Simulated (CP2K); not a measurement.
# Core excitations of trimethylamine

Aim: the absorption lines of gas-phase trimethylamine (N K edge), atom by atom, and how they depend on functional, basis and the core-level correction.

Program: CP2K 2026.2. Level of theory: linear-response TDDFT with core-valence separation, all-electron GAPW. Results are calculated unless marked as measured.

This is a report of a sequence of runs, with most program output left out.

### Step 1. Starting point

Bond lengths: C1–N2 1.462 Å, N2–C3 1.462 Å, N2–C4 1.462 Å, C1–H5 1.096 Å, C1–H6 1.096 Å, C1–H7 1.096 Å, C3–H8 1.096 Å, C3–H9 1.096 Å, C3–H10 1.096 Å, C4–H11 1.096 Å, C4–H12 1.096 Å, C4–H13 1.096 Å. Angles: C1–N2–C3 110.5°, C1–N2–C4 110.4°, C3–N2–C4 110.5°, N2–C1–H5 112.3°, N2–C1–H6 110.5°, N2–C1–H7 110.6°, H5–C1–H6 108.3°, H5–C1–H7 108.3°, H6–C1–H7 106.6°, N2–C3–H8 112.3°, N2–C3–H9 110.5°, N2–C3–H10 110.5°, H8–C3–H9 108.3°, H8–C3–H10 108.3°.

### Step 2. Relaxing the start structure

The start structure is a rough guess, built from the bonding pattern.

The input, run.inp:

```
&GLOBAL
  PROJECT mol
  RUN_TYPE GEO_OPT
  PRINT_LEVEL LOW
  PREFERRED_DIAG_LIBRARY SCALAPACK
&END GLOBAL
&MOTION
  &GEO_OPT
    OPTIMIZER BFGS
    MAX_ITER 60
    MAX_FORCE 6.0E-4
    MAX_DR 6.0E-3
    RMS_DR 3.0E-3
  &END GEO_OPT
&END MOTION
&FORCE_EVAL
  &DFT
    BASIS_SET_FILE_NAME BASIS_MOLOPT_UZH
    POTENTIAL_FILE_NAME POTENTIAL_UZH
    CHARGE 0
    &MGRID
      CUTOFF 320
      REL_CUTOFF 40
    &END MGRID
    &SCF
      EPS_SCF 1.0E-6
      MAX_SCF 60
    &END SCF
    &XC
      &XC_FUNCTIONAL PBE
      &END XC_FUNCTIONAL
    &END XC
  &END DFT
  &SUBSYS
    &CELL
      ABC 11 11 11
      PERIODIC XYZ
    &END CELL
    &TOPOLOGY
      &CENTER_COORDINATES
      &END CENTER_COORDINATES
    &END TOPOLOGY
    &COORD
      C    -0.360300    1.306300    0.298900
      N    -0.145000   -0.130600    0.465100
      C     1.272700   -0.455800    0.313400
      C    -0.947800   -0.882400   -0.498800
      H    -0.064000    1.658100   -0.696000
      H     0.208500    1.869500    1.047300
      H    -1.415700    1.557500    0.453200
      H     1.654100   -0.195900   -0.680800
      H     1.441600   -1.525800    0.478500
      H     1.871300    0.075100    1.062000
      H    -0.682100   -0.644700   -1.535300
      H    -0.819400   -1.960200   -0.348500
      H    -2.013900   -0.671200   -0.359100
    &END COORD
    &KIND C
      BASIS_SET TZV2P-MOLOPT-PBE-GTH-q4
      POTENTIAL GTH-PBE-q4
    &END KIND
    &KIND N
      BASIS_SET TZV2P-MOLOPT-PBE-GTH-q5
      POTENTIAL GTH-PBE-q5
    &END KIND
    &KIND H
      BASIS_SET TZV2P-MOLOPT-PBE-GTH-q1
      POTENTIAL GTH-PBE-q1
    &END KIND
  &END SUBSYS
&END FORCE_EVAL
```

Launch:

```sh
$ OMP_NUM_THREADS=4 cp2k.psmp -i run.inp -o run.out
```

The job ended after 37 s (4 threads of Arm Neoverse V1, shared host; peak memory 0.8 GiB; 95 s of CPU time).

The optimisation converged. Bond lengths (Å): C1–N2 1.461, N2–C3 1.462, N2–C4 1.462, C–H 1.098 to 1.114.

### Step 3. N K edge, PBEh(45%), aug-cc-pVDZ

One atom of each bonding pattern is excited: N2 (bonded to 3 C).

The input, run.inp:

```
&GLOBAL
  PROJECT mol
  RUN_TYPE ENERGY
  PRINT_LEVEL LOW
  PREFERRED_DIAG_LIBRARY SCALAPACK
&END GLOBAL
&FORCE_EVAL
  &DFT
    BASIS_SET_FILE_NAME EMSL_BASIS_SETS
    POTENTIAL_FILE_NAME POTENTIAL
    AUTO_BASIS RI_XAS MEDIUM
    CHARGE 0
    &MGRID
      CUTOFF 300
      REL_CUTOFF 50
      NGRIDS 5
    &END MGRID
    &QS
      METHOD GAPW
    &END QS
    &POISSON
      PERIODIC NONE
      PSOLVER WAVELET
    &END POISSON
    &SCF
      SCF_GUESS ATOMIC
      EPS_SCF 1.0E-07
      MAX_SCF 60
    &END SCF
    &XC
      &XC_FUNCTIONAL
        &HYB_GGA_XC_PBEH
          _BETA 0.45
        &END HYB_GGA_XC_PBEH
      &END XC_FUNCTIONAL
      &HF
        FRACTION 0.45
        &MEMORY
          MAX_MEMORY 6000
        &END MEMORY
      &END HF
    &END XC
    &XAS_TDP
      &DONOR_STATES
        DEFINE_EXCITED BY_INDEX
        ATOM_LIST 2
        STATE_TYPES 1s
        N_SEARCH 4
        LOCALIZE
      &END DONOR_STATES
      TAMM_DANCOFF T
      N_EXCITED 30
      GRID N 150 200
      &KERNEL
        RI_REGION 3
        &XC_FUNCTIONAL
          &HYB_GGA_XC_PBEH
            _BETA 0.45
          &END HYB_GGA_XC_PBEH
        &END XC_FUNCTIONAL
        &EXACT_EXCHANGE
          FRACTION 0.45
        &END EXACT_EXCHANGE
      &END KERNEL
    &END XAS_TDP
    &LOCALIZE
    &END LOCALIZE
  &END DFT
  &SUBSYS
    &CELL
      ABC 12 12 12
      PERIODIC NONE
    &END CELL
    &TOPOLOGY
      &CENTER_COORDINATES
      &END CENTER_COORDINATES
    &END TOPOLOGY
    &COORD
      C    -0.360299    1.304274    0.304523
      N    -0.147653   -0.131916    0.470340
      C     1.269325   -0.457251    0.317894
      C    -0.949202   -0.882413   -0.494295
      H    -0.060962    1.666709   -0.705483
      H     0.223611    1.857844    1.052341
      H    -1.423005    1.542340    0.449374
      H     1.662544   -0.195228   -0.690926
      H     1.424772   -1.533637    0.473787
      H     1.860803    0.088819    1.065518
      H    -0.682465   -0.644696   -1.549373
      H    -0.803057   -1.960575   -0.341350
      H    -2.014411   -0.654269   -0.352351
    &END COORD
    &KIND C
      BASIS_SET aug-cc-pVDZ
      POTENTIAL ALL
    &END KIND
    &KIND N
      BASIS_SET aug-cc-pVDZ
      POTENTIAL ALL
    &END KIND
    &KIND H
      BASIS_SET aug-cc-pVDZ
      POTENTIAL ALL
    &END KIND
  &END SUBSYS
&END FORCE_EVAL
```

The job ended after 35 s (4 threads; peak memory 1.8 GiB; 1.7 min of CPU time).

173 basis functions. The leading line of an atom is its first one with 35 % of the strongest within 2.5 eV of its lowest line over the strength cut. The first lines with a strength over 0.0015, states within 0.01 eV together:

```
              atom  energy (eV)  states  strength, one atom
N2 (bonded to 3 C)       398.64       1              0.0022
                         399.38       2              0.0116
                         399.47       1              0.0019
                         399.91       2              0.0147
                         400.93       1              0.0101
                         401.28       2              0.0491
                         401.84       1              0.0036
```

On this uncorrected scale the thresholds (GW2X ionisation energy less its shift, from the run below) lie at N2 400.3 eV; lines above them are discretised continuum.

Broadened with Gaussians of full width 0.5 eV, alike atoms added (oscillator strength per eV; rows of zeros left out):

```
E (eV)    sum
398.25  0.001
398.50  0.003
398.75  0.004
399.00  0.006
399.25  0.020
399.50  0.027
399.75  0.027
400.00  0.026
400.25  0.008
400.50  0.003
400.75  0.017
401.00  0.055
401.25  0.097
401.50  0.058
401.75  0.017
402.00  0.017
402.25  0.018
402.50  0.009
402.75  0.004
403.00  0.006
403.25  0.015
403.50  0.055
403.75  0.069
404.00  0.022
```

### Step 4. GW2X correction, N K edge

Changed: GW2X switched on. The orbitals of the earlier run with this functional and basis are copied in, so most of the SCF is skipped.

run.inp: that of step 3 with these lines changed.

```diff
@@ -25,3 +25,3 @@
     &SCF
-      SCF_GUESS ATOMIC
+      SCF_GUESS RESTART
       EPS_SCF 1.0E-07
@@ -64,2 +64,4 @@
       &END KERNEL
+      &GW2X
+      &END GW2X
     &END XAS_TDP
```

Run time: 13 s. Hardware: 4 threads; peak memory 1.8 GiB.

The closing ENERGY line (-173.280 Ha) differs from the SCF total energy (-174.301 Ha); it is printed after the GW2X step and isn't used here.

Against PBEh(45%) in aug-cc-pVDZ, the leading line moves by +4.83 eV, to 404.21 eV.

```csv
atom,GW2X shift (eV),core ionisation energy (eV),leading line (eV),term value (eV)
N2,4.83,405.11,404.21,0.90
```

### Step 5. Another basis, N K edge

Changed: basis from aug-cc-pVDZ to 6-311G**.

run.inp: that of step 3 with these lines changed.

```diff
@@ -93,3 +93,3 @@
     &KIND C
-      BASIS_SET aug-cc-pVDZ
+      BASIS_SET 6-311G**
       POTENTIAL ALL
@@ -97,3 +97,3 @@
     &KIND N
-      BASIS_SET aug-cc-pVDZ
+      BASIS_SET 6-311G**
       POTENTIAL ALL
@@ -101,3 +101,3 @@
     &KIND H
-      BASIS_SET aug-cc-pVDZ
+      BASIS_SET 6-311G**
       POTENTIAL ALL
```

Elapsed: 25 s, on 4 threads; peak memory 1.4 GiB; 60 s of CPU time.

Against PBEh(45%) in aug-cc-pVDZ, the leading line moves by +0.72 eV, to 400.10 eV; the strength of N2's goes from 0.0116 to 0.0717, so the two may not be the same state. The next line of N2 over the strength cut lies 0.48 eV higher, against 0.09.

```
              atom  energy (eV)  states  strength, one atom
N2 (bonded to 3 C)       400.08       1              0.0134
                         400.10       2              0.0717
                         400.58       3              0.0038
                         402.07       2              0.0166
```

### Step 6. Scalar relativity, N K edge

Changed: relativity from none to ZORA.

run.inp: that of step 3 with these lines changed.

```diff
@@ -29,2 +29,7 @@
     &END SCF
+    &RELATIVISTIC
+      METHOD ZORA
+      ZORA_TYPE MP
+      TRANSFORMATION ATOM
+    &END RELATIVISTIC
     &XC
```

Wall time 37 s (4 threads); peak memory 1.8 GiB; 1.8 min of CPU time.

Against PBEh(45%) in aug-cc-pVDZ, the leading line moves by +0.55 eV, to 399.93 eV.

### Step 7. Another input, N K edge

In this try the input is made faulty on purpose, to show what that does.

run.inp: that of step 3 with these lines changed.

```diff
@@ -13,3 +13,3 @@
     &MGRID
-      CUTOFF 300
+      CUTOFF 60
       REL_CUTOFF 50
```

Elapsed: 20 s, on 4 threads; peak memory 1.2 GiB; 65 s of CPU time.

The input has a fault: the plane-wave cutoff is far too low. Against PBEh(45%) in aug-cc-pVDZ, the leading line moves by -10.98 eV, to 388.40 eV; the strength of N2's goes from 0.0116 to 0.0096.

```
              atom  energy (eV)  states  strength, one atom
N2 (bonded to 3 C)       387.66       1              0.0024
                         388.40       2              0.0096
                         388.50       1              0.0017
                         388.93       1              0.0076
```

### Step 8. The N K edge level by level

```
           level  exact exchange (%)  N2 (eV)
       PBEh(45%)                  45  399.38*
PBEh(45%) + GW2X                  45  404.21*
```

Leading lines; a star marks one with a weaker line over the strength cut below it.

### Step 9. Summary of results

```yaml
n_1s_ionisation_energy_pbeh_45_gw2x: N2 405.11 eV
n_k_edge_leading_lines_pbeh_45_gw2x: N2 404.21 eV
```

**Reading.** ZORA raises the N K line by 0.55 eV in this basis. Lines are vertical, at one geometry, with no vibrational structure. GW2X ionisation energies and lines can be off by 1 to 2 eV either way, and a good line position may hide errors that cancel. These values hold no scalar relativity, about 0.2 eV for N 1s. Rydberg lines, and the discretised continuum above threshold, depend on the basis and the box.

[Logs are printed without paths, hosts, clocks, repeated set-up lines and the standing remarks that a program may print on its own settings, such as how far it seeks lower states.]

[Hosts, paths, dates, database ids (printed as entryN), source tags and the programs' standing remarks are cut or masked in the printed files.]
